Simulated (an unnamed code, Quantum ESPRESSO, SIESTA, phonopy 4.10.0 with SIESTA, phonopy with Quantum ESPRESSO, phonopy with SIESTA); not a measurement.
# Li3SI (Pm-3m): converging finite-displacement phonons, part 2 of 3

Aim: how the phonons of Li3SI (Pm-3m) from displaced cells move with one setting, and at what cost.

Quantum ESPRESSO 7.5; DFT LDA, scalar-relativistic, plane waves, JTH PAW pseudopotentials (first level; the others are named where they enter).

So far, highest optical zone-centre mode (no LO-TO term) (cm⁻¹): step 5 (force constants by phonopy, Quantum ESPRESSO LDA (own cell)) 525.

The structure was built from a prototype and need not be the compound's stable phase.

## (7) Force constants by phonopy, cutoff 600 Ry

Level of this step: DFT LDA, numerical atomic orbitals (DZ), PseudoDojo norm-conserving pseudopotentials converted to PSML (phonopy 4.10.0 with SIESTA).

The input, phonons.py:

```python
import numpy as np
import phonopy

ph = phonopy.load('phonopy_disp.yaml', produce_fc=False, is_nac=False)
f = np.load('forces.npy')
ph.forces = f - f.mean(axis=1, keepdims=True)
ph.produce_force_constants()
ph.symmetrize_force_constants()
ph.run_qpoints([[0, 0, 0]])
print('THz', np.round(ph.qpoints.frequencies[0], 3))
ph.set_irreps([0, 0, 0], degeneracy_tolerance=0.05)
ph.show_irreps()
```

The run is started by

```console
python phonons.py
```

The log of the run:

```text
THz [-0.    -0.     0.     2.813  2.813  2.813  3.193  3.193  3.193  7.345
  7.345  7.345 19.695 19.695 19.695]

-------------------------------
  Irreducible representations
-------------------------------
q-point: [0. 0. 0.]
Point group: m-3m
Point group at q-point: m-3m

Original rotation matrices:

     1         2         3         4         5         6
 --------  --------  --------  --------  --------  --------
  1  0  0  -1  0  0   0 -1  0   0  1  0  -1  0  0   1  0  0
  0  1  0   0 -1  0   1  0  0  -1  0  0   0 -1  0   0  1  0
  0  0  1   0  0 -1   0  0  1   0  0 -1   0  0  1   0  0 -1

     7         8         9        10        11        12
 --------  --------  --------  --------  --------  --------
[...]
13        14        15        16        17        18
 --------  --------  --------  --------  --------  --------
[...]
37        38        39        40        41        42
[...]
43        44        45        46        47        48
[...]
Transformation matrix:

 1.000  0.000  0.000
 0.000  1.000  0.000
[...]
C2        sgd       C3        S6        C4        S4
[...]
C3        S6        C2        sgd       C3        S6
[...]
C4        S4        C3        S6        C4        S4
[...]
C3        S6        C2        sgd       C3        S6
 --------  --------  --------  --------  --------  --------
[...]
C2        sgd       C3        S6        C4        S4
 --------  --------  --------  --------  --------  --------
[...]
0  0 -1   0  0  1   0  0 -1   0  0  1   0  0 -1   0  0  1
  0 -1  0   0  1  0  -1  0  0   1  0  0   0  1  0   0 -1  0

Character table:

  1 (  -0.000): T1u
    ( 3,   0.0) ( 3, 180.0) ( 1,   0.0) ( 1, 180.0) ( 1, 180.0) ( 1,   0.0)
    ( 1,   0.0) ( 1, 180.0) ( 1, 180.0) ( 1,   0.0) ( 1, 180.0) ( 1,   0.0)
    ( 1, 180.0) ( 1,   0.0) ( 1, 180.0) ( 1,   0.0) ( 0,   0.0) ( 0,   0.0)
[...]
4 (   2.813): T1u
[...]
7 (   3.193): T2u
[...]
10 (   7.345): T1u
[...]
13 (  19.695): T1u
[...]
( 0,   0.0) ( 0,   0.0) ( 1, 180.0) ( 1,   0.0) ( 0,   0.0) ( 0,   0.0)
    ( 1, 180.0) ( 1,   0.0) ( 0,   0.0) ( 0,   0.0) ( 1,   0.0) ( 1, 180.0)
```

The highest optical mode goes from 525 cm⁻¹ in the first run to 657 cm⁻¹ in the same cell. The imaginary modes of the first level are gone.

## (8) The two compared: Quantum ESPRESSO LDA JTH PAW 50 (own cell) and SIESTA LDA DZ, grid 600 Ry

Both runs label their modes, so like is set beside like.

Worked out from the results:

```
root-mean-square difference : 134.0 cm⁻¹
largest difference          : 156.3 cm⁻¹
```

Optical modes, paired by symmetry label. Frequencies side by side, by row:

| q (reciprocal lattice) | mode | Quantum ESPRESSO LDA JTH PAW 50 (own cell) (cm⁻¹) | SIESTA LDA DZ, grid 600 Ry (cm⁻¹) |
| --- | --- | --- | --- |
| 0 0 0 | 1 | -49.78 | 106.5 |
| 0 0 0 | 2 | -49.78 | 106.5 |
| 0 0 0 | 3 | -49.78 | 106.5 |
| 0 0 0 | 4 | -40.43 | 93.82 |
| 0 0 0 | 5 | -40.43 | 93.82 |
| 0 0 0 | 6 | -40.43 | 93.82 |
| 0 0 0 | 10 | 135.2 | 245 |
| 0 0 0 | 11 | 135.2 | 245 |
| 0 0 0 | 12 | 135.2 | 245 |
| 0 0 0 | 13 | 525.4 | 657 |
| 0 0 0 | 14 | 525.4 | 657 |
| 0 0 0 | 15 | 525.4 | 657 |

The largest difference on the solved modes is 156.3 cm⁻¹, 30 % of the first level's highest frequency, on a mode that goes from 50i to 106 cm⁻¹.

## (9) Forces on displaced atoms, cutoff 80 Ry

The input, forces.py:

```python
import os
import numpy as np
from ase.io import read, write
from ase.units import Rydberg
from ase.calculators.siesta import Siesta
from ase.calculators.siesta.parameters import Species
from glob import glob

def calculator(label):
    return Siesta(label='siesta', directory=label, command='mpirun -n 4 siesta < PREFIX.fdf > PREFIX.out', xc='PW92', basis_set='DZ',
                  energy_shift=0.01 * Rydberg, mesh_cutoff=80 * Rydberg, spin='non-polarized', pseudo_path=os.path.abspath('pseudo'), symlink_pseudos=True,
                  species=[Species(symbol=e, basis_set='DZ', pseudopotential=e + '.psml') for e in ['I', 'S', 'Li']],
                  fdf_arguments={'kgrid.MonkhorstPack': ['4 0 0 0.0', '0 4 0 0.0', '0 0 4 0.0'], 'SCF.DM.Tolerance': 1e-6, 'MaxSCFIterations': 200, 'SCF.MustConverge': True,
                                 'ElectronicTemperature': '0.01 eV', 'SCF.Mixer.Weight': 0.2, 'SCF.Mixer.History': 8, 'Diag.ParallelOverK': True, 'PAO.Polarization.NonPerturbative': True})

forces = []
for name in sorted(glob('POSCAR-*')):
    atoms = read(name, format='vasp')
    atoms.calc = calculator(name.replace('POSCAR', 'disp'))
    forces.append(atoms.get_forces())
    print(name, 'energy', round(atoms.get_potential_energy(), 6), 'eV  largest force', round(float(abs(forces[-1]).max()), 5), 'eV/A', flush=True)
np.save('forces.npy', np.array(forces))
```

The input, POSCAR:

```
I  S  Li
 1.0000000000000000
     4.6164561999999982    0.0000000000000000    0.0000000000000000
     0.0000000000000000    4.6164561999999982    0.0000000000000000
     0.0000000000000000    0.0000000000000000    4.6164561999999982
 I   S   Li 
   1   1   3
Direct
  0.0000000000000000  0.0000000000000000  0.0000000000000000
  0.5000000000000000  0.5000000000000000  0.5000000000000000
  0.5000000000000000  0.5000000000000000  0.0000000000000000
  0.5000000000000000  0.0000000000000000  0.5000000000000000
  0.0000000000000000  0.5000000000000000  0.5000000000000000
```

The input, displace.py:

```python
import phonopy
from phonopy.interface.calculator import read_crystal_structure, write_supercells_with_displacements

cell, info = read_crystal_structure('POSCAR', interface_mode='vasp')
ph = phonopy.Phonopy(cell, supercell_matrix=[1, 1, 1], primitive_matrix='P')
ph.generate_displacements(distance=0.02)
write_supercells_with_displacements('vasp', ph.supercell, ph.supercells_with_displacements)
ph.save('phonopy_disp.yaml')
print(len(ph.supercells_with_displacements), 'displaced supercells of', len(ph.supercell), 'atoms')
```

The run is started by

```console
python displace.py
python forces.py
```

The log of the run:

```text
POSCAR-001 energy -1239.256962 eV  largest force 0.02212 eV/A
POSCAR-002 energy -1239.255418 eV  largest force 0.17721 eV/A
POSCAR-003 energy -1239.256135 eV  largest force 0.135 eV/A
```

The largest force components lie between 0.022 and 0.18 eV/Å. The forces don't sum to zero: up to 0.0040 eV/Å is left over, a ripple of the grid that the frequencies inherit.

## (10) From forces to phonons, cutoff 80 Ry

phonons.py is that of step 7.

The run is started by

```console
python phonons.py
```

The log of the run:

```text
THz [-0.     0.     0.     2.585  2.585  2.585  3.313  3.313  3.313  7.271
  7.271  7.271 19.682 19.682 19.682]

-------------------------------
  Irreducible representations
-------------------------------
q-point: [0. 0. 0.]
Point group: m-3m
Point group at q-point: m-3m

Original rotation matrices:

     1         2         3         4         5         6
 --------  --------  --------  --------  --------  --------
  1  0  0  -1  0  0   0 -1  0   0  1  0  -1  0  0   1  0  0
  0  1  0   0 -1  0   1  0  0  -1  0  0   0 -1  0   0  1  0
  0  0  1   0  0 -1   0  0  1   0  0 -1   0  0  1   0  0 -1

     7         8         9        10        11        12
 --------  --------  --------  --------  --------  --------
[...]
13        14        15        16        17        18
 --------  --------  --------  --------  --------  --------
[...]
37        38        39        40        41        42
[...]
43        44        45        46        47        48
[...]
Transformation matrix:

 1.000  0.000  0.000
 0.000  1.000  0.000
[...]
C2        sgd       C3        S6        C4        S4
[...]
C3        S6        C2        sgd       C3        S6
[...]
C4        S4        C3        S6        C4        S4
[...]
C3        S6        C2        sgd       C3        S6
 --------  --------  --------  --------  --------  --------
[...]
C2        sgd       C3        S6        C4        S4
 --------  --------  --------  --------  --------  --------
[...]
0  0 -1   0  0  1   0  0 -1   0  0  1   0  0 -1   0  0  1
  0 -1  0   0  1  0  -1  0  0   1  0  0   0  1  0   0 -1  0

Character table:

  1 (  -0.000): T1u
    ( 3,   0.0) ( 3, 180.0) ( 1,   0.0) ( 1, 180.0) ( 1, 180.0) ( 1,   0.0)
    ( 1,   0.0) ( 1, 180.0) ( 1, 180.0) ( 1,   0.0) ( 1, 180.0) ( 1,   0.0)
    ( 1, 180.0) ( 1,   0.0) ( 1, 180.0) ( 1,   0.0) ( 0,   0.0) ( 0,   0.0)
[...]
4 (   2.585): T1u
[...]
7 (   3.313): T2u
[...]
10 (   7.271): T1u
[...]
13 (  19.682): T1u
[...]
( 0,   0.0) ( 0,   0.0) ( 1, 180.0) ( 1,   0.0) ( 0,   0.0) ( 0,   0.0)
    ( 1, 180.0) ( 1,   0.0) ( 0,   0.0) ( 0,   0.0) ( 1,   0.0) ( 1, 180.0)
```

The highest optical mode goes from 525 cm⁻¹ in the first run to 657 cm⁻¹ in the same cell. The imaginary modes of the first level are gone.

## (11) Side by side: Quantum ESPRESSO LDA JTH PAW 50 (own cell) and SIESTA LDA DZ, grid 80 Ry

Numbers from this step:

- root-mean-square difference: 132.7 cm⁻¹
- largest difference: 160.3 cm⁻¹

Optical modes, paired by symmetry label. Frequencies side by side, by row:

| q (reciprocal lattice) | mode | Quantum ESPRESSO LDA JTH PAW 50 (own cell) (cm⁻¹) | SIESTA LDA DZ, grid 80 Ry (cm⁻¹) |
| --- | --- | --- | --- |
| 0 0 0 | 1 | -49.78 | 110.5 |
| 0 0 0 | 2 | -49.78 | 110.5 |
| 0 0 0 | 3 | -49.78 | 110.5 |
| 0 0 0 | 4 | -40.43 | 86.21 |
| 0 0 0 | 5 | -40.43 | 86.21 |
| 0 0 0 | 6 | -40.43 | 86.21 |
| 0 0 0 | 10 | 135.2 | 242.5 |
| 0 0 0 | 11 | 135.2 | 242.5 |
| 0 0 0 | 12 | 135.2 | 242.5 |
| 0 0 0 | 13 | 525.4 | 656.5 |
| 0 0 0 | 14 | 525.4 | 656.5 |
| 0 0 0 | 15 | 525.4 | 656.5 |

The largest difference on the solved modes is 160.3 cm⁻¹, 31 % of the first level's highest frequency, on a mode that goes from 50i to 111 cm⁻¹.

## (12) Displaced cells, cutoff 150 Ry

Changes to forces.py since step 9:

```diff
@@ -10,3 +10,3 @@
     return Siesta(label='siesta', directory=label, command='mpirun -n 4 siesta < PREFIX.fdf > PREFIX.out', xc='PW92', basis_set='DZ',
-                  energy_shift=0.01 * Rydberg, mesh_cutoff=80 * Rydberg, spin='non-polarized', pseudo_path=os.path.abspath('pseudo'), symlink_pseudos=True,
+                  energy_shift=0.01 * Rydberg, mesh_cutoff=150 * Rydberg, spin='non-polarized', pseudo_path=os.path.abspath('pseudo'), symlink_pseudos=True,
                   species=[Species(symbol=e, basis_set='DZ', pseudopotential=e + '.psml') for e in ['I', 'S', 'Li']],
```

POSCAR is that of step 9.

displace.py is that of step 9.

The run is started by

```console
python displace.py
python forces.py
```

The log of the run:

```text
POSCAR-001 energy -1239.257104 eV  largest force 0.02329 eV/A
POSCAR-002 energy -1239.255514 eV  largest force 0.18143 eV/A
POSCAR-003 energy -1239.25628 eV  largest force 0.13595 eV/A
```

The largest force components lie between 0.023 and 0.18 eV/Å.

## (13) Force constants by phonopy, cutoff 150 Ry

phonons.py is that of step 10.

The run is started by

```console
python phonons.py
```

The log of the run:

```text
THz [-0.     0.     0.     2.686  2.686  2.686  3.332  3.332  3.332  7.392
  7.392  7.392 19.73  19.73  19.73 ]

-------------------------------
  Irreducible representations
-------------------------------
q-point: [0. 0. 0.]
Point group: m-3m
Point group at q-point: m-3m

Original rotation matrices:

     1         2         3         4         5         6
 --------  --------  --------  --------  --------  --------
  1  0  0  -1  0  0   0 -1  0   0  1  0  -1  0  0   1  0  0
  0  1  0   0 -1  0   1  0  0  -1  0  0   0 -1  0   0  1  0
  0  0  1   0  0 -1   0  0  1   0  0 -1   0  0  1   0  0 -1

     7         8         9        10        11        12
 --------  --------  --------  --------  --------  --------
[...]
13        14        15        16        17        18
 --------  --------  --------  --------  --------  --------
[...]
37        38        39        40        41        42
[...]
43        44        45        46        47        48
[...]
Transformation matrix:

 1.000  0.000  0.000
 0.000  1.000  0.000
[...]
C2        sgd       C3        S6        C4        S4
[...]
C3        S6        C2        sgd       C3        S6
[...]
C4        S4        C3        S6        C4        S4
[...]
C3        S6        C2        sgd       C3        S6
 --------  --------  --------  --------  --------  --------
[...]
C2        sgd       C3        S6        C4        S4
 --------  --------  --------  --------  --------  --------
[...]
0  0 -1   0  0  1   0  0 -1   0  0  1   0  0 -1   0  0  1
  0 -1  0   0  1  0  -1  0  0   1  0  0   0  1  0   0 -1  0

Character table:

  1 (  -0.000): T1u
    ( 3,   0.0) ( 3, 180.0) ( 1,   0.0) ( 1, 180.0) ( 1, 180.0) ( 1,   0.0)
    ( 1,   0.0) ( 1, 180.0) ( 1, 180.0) ( 1,   0.0) ( 1, 180.0) ( 1,   0.0)
    ( 1, 180.0) ( 1,   0.0) ( 1, 180.0) ( 1,   0.0) ( 0,   0.0) ( 0,   0.0)
[...]
4 (   2.686): T1u
[...]
7 (   3.332): T2u
[...]
10 (   7.392): T1u
[...]
13 (  19.730): T1u
[...]
( 0,   0.0) ( 0,   0.0) ( 1, 180.0) ( 1,   0.0) ( 0,   0.0) ( 0,   0.0)
    ( 1, 180.0) ( 1,   0.0) ( 0,   0.0) ( 0,   0.0) ( 1,   0.0) ( 1, 180.0)
```

The highest optical mode goes from 525 cm⁻¹ in the first run to 658 cm⁻¹ in the same cell. The imaginary modes of the first level are gone.

## (14) Side by side: Quantum ESPRESSO LDA JTH PAW 50 (own cell) and SIESTA LDA DZ, grid 150 Ry

Worked out from the results:

```
root-mean-square difference : 134.9 cm⁻¹
largest difference          : 160.9 cm⁻¹
```

Optical modes, paired by symmetry label. Frequencies side by side, by row:

| q (reciprocal lattice) | mode | Quantum ESPRESSO LDA JTH PAW 50 (own cell) (cm⁻¹) | SIESTA LDA DZ, grid 150 Ry (cm⁻¹) |
| --- | --- | --- | --- |
| 0 0 0 | 1 | -49.78 | 111.1 |
| 0 0 0 | 2 | -49.78 | 111.1 |
| 0 0 0 | 3 | -49.78 | 111.1 |
| 0 0 0 | 4 | -40.43 | 89.58 |
| 0 0 0 | 5 | -40.43 | 89.58 |
| 0 0 0 | 6 | -40.43 | 89.58 |
| 0 0 0 | 10 | 135.2 | 246.6 |
| 0 0 0 | 11 | 135.2 | 246.6 |
| 0 0 0 | 12 | 135.2 | 246.6 |
| 0 0 0 | 13 | 525.4 | 658.1 |
| 0 0 0 | 14 | 525.4 | 658.1 |
| 0 0 0 | 15 | 525.4 | 658.1 |

The largest difference on the solved modes is 160.9 cm⁻¹, 31 % of the first level's highest frequency, on a mode that goes from 50i to 111 cm⁻¹.

## (15) Forces on displaced atoms, cutoff 250 Ry

Changes to forces.py since step 12:

```diff
@@ -10,3 +10,3 @@
     return Siesta(label='siesta', directory=label, command='mpirun -n 4 siesta < PREFIX.fdf > PREFIX.out', xc='PW92', basis_set='DZ',
-                  energy_shift=0.01 * Rydberg, mesh_cutoff=150 * Rydberg, spin='non-polarized', pseudo_path=os.path.abspath('pseudo'), symlink_pseudos=True,
+                  energy_shift=0.01 * Rydberg, mesh_cutoff=250 * Rydberg, spin='non-polarized', pseudo_path=os.path.abspath('pseudo'), symlink_pseudos=True,
                   species=[Species(symbol=e, basis_set='DZ', pseudopotential=e + '.psml') for e in ['I', 'S', 'Li']],
```

POSCAR is that of step 12.

displace.py is that of step 12.

The run is started by

```console
python displace.py
python forces.py
```

The log of the run:

```text
POSCAR-001 energy -1239.257053 eV  largest force 0.02801 eV/A
POSCAR-002 energy -1239.255524 eV  largest force 0.18127 eV/A
POSCAR-003 energy -1239.256299 eV  largest force 0.13521 eV/A
```

The largest force components lie between 0.028 and 0.18 eV/Å.

## (16) Force constants by phonopy, cutoff 250 Ry

phonons.py is that of step 13.

The run is started by

```console
python phonons.py
```

The log of the run:

```text
THz [-0.    -0.     0.     2.87   2.87   2.87   3.103  3.103  3.103  7.352
  7.352  7.352 19.703 19.703 19.703]

-------------------------------
  Irreducible representations
-------------------------------
q-point: [0. 0. 0.]
Point group: m-3m
Point group at q-point: m-3m

Original rotation matrices:

     1         2         3         4         5         6
 --------  --------  --------  --------  --------  --------
  1  0  0  -1  0  0   0 -1  0   0  1  0  -1  0  0   1  0  0
  0  1  0   0 -1  0   1  0  0  -1  0  0   0 -1  0   0  1  0
  0  0  1   0  0 -1   0  0  1   0  0 -1   0  0  1   0  0 -1

     7         8         9        10        11        12
 --------  --------  --------  --------  --------  --------
[...]
13        14        15        16        17        18
 --------  --------  --------  --------  --------  --------
[...]
37        38        39        40        41        42
[...]
43        44        45        46        47        48
[...]
Transformation matrix:

 1.000  0.000  0.000
 0.000  1.000  0.000
[...]
C2        sgd       C3        S6        C4        S4
[...]
C3        S6        C2        sgd       C3        S6
[...]
C4        S4        C3        S6        C4        S4
[...]
C3        S6        C2        sgd       C3        S6
 --------  --------  --------  --------  --------  --------
[...]
C2        sgd       C3        S6        C4        S4
 --------  --------  --------  --------  --------  --------
[...]
0  0 -1   0  0  1   0  0 -1   0  0  1   0  0 -1   0  0  1
  0 -1  0   0  1  0  -1  0  0   1  0  0   0  1  0   0 -1  0

Character table:

  1 (  -0.000): T1u
    ( 3,   0.0) ( 3, 180.0) ( 1,   0.0) ( 1, 180.0) ( 1, 180.0) ( 1,   0.0)
    ( 1,   0.0) ( 1, 180.0) ( 1, 180.0) ( 1,   0.0) ( 1, 180.0) ( 1,   0.0)
    ( 1, 180.0) ( 1,   0.0) ( 1, 180.0) ( 1,   0.0) ( 0,   0.0) ( 0,   0.0)
[...]
4 (   2.870): T1u
[...]
7 (   3.103): T2u
[...]
10 (   7.352): T1u
[...]
13 (  19.703): T1u
[...]
( 0,   0.0) ( 0,   0.0) ( 1, 180.0) ( 1,   0.0) ( 0,   0.0) ( 0,   0.0)
    ( 1, 180.0) ( 1,   0.0) ( 0,   0.0) ( 0,   0.0) ( 1,   0.0) ( 1, 180.0)
```

The highest optical mode goes from 525 cm⁻¹ in the first run to 657 cm⁻¹ in the same cell. The imaginary modes of the first level are gone.

## (17) The two compared: Quantum ESPRESSO LDA JTH PAW 50 (own cell) and SIESTA LDA DZ, grid 250 Ry

Worked out from the results:

```
root-mean-square difference : 133.7 cm⁻¹
largest difference          : 153.3 cm⁻¹
```

Optical modes, paired by symmetry label. Frequencies side by side, by row:

| q (reciprocal lattice) | mode | Quantum ESPRESSO LDA JTH PAW 50 (own cell) (cm⁻¹) | SIESTA LDA DZ, grid 250 Ry (cm⁻¹) |
| --- | --- | --- | --- |
| 0 0 0 | 1 | -49.78 | 103.5 |
| 0 0 0 | 2 | -49.78 | 103.5 |
| 0 0 0 | 3 | -49.78 | 103.5 |
| 0 0 0 | 4 | -40.43 | 95.73 |
| 0 0 0 | 5 | -40.43 | 95.73 |
| 0 0 0 | 6 | -40.43 | 95.73 |
| 0 0 0 | 10 | 135.2 | 245.2 |
| 0 0 0 | 11 | 135.2 | 245.2 |
| 0 0 0 | 12 | 135.2 | 245.2 |
| 0 0 0 | 13 | 525.4 | 657.2 |
| 0 0 0 | 14 | 525.4 | 657.2 |
| 0 0 0 | 15 | 525.4 | 657.2 |

The largest difference on the solved modes is 153.3 cm⁻¹, 29 % of the first level's highest frequency, on a mode that goes from 50i to 103 cm⁻¹.

(Continued in part 3 of 3.)

[Host names and launcher messages were left out of these logs when they were recorded.]

[Logs are printed without paths, hosts, clocks, repeated set-up lines and the standing remarks that a program may print on its own settings, such as how far it seeks lower states.]

[Hosts, paths, dates, database ids (printed as entryN), source tags and the programs' standing remarks are cut or masked in the printed files.]
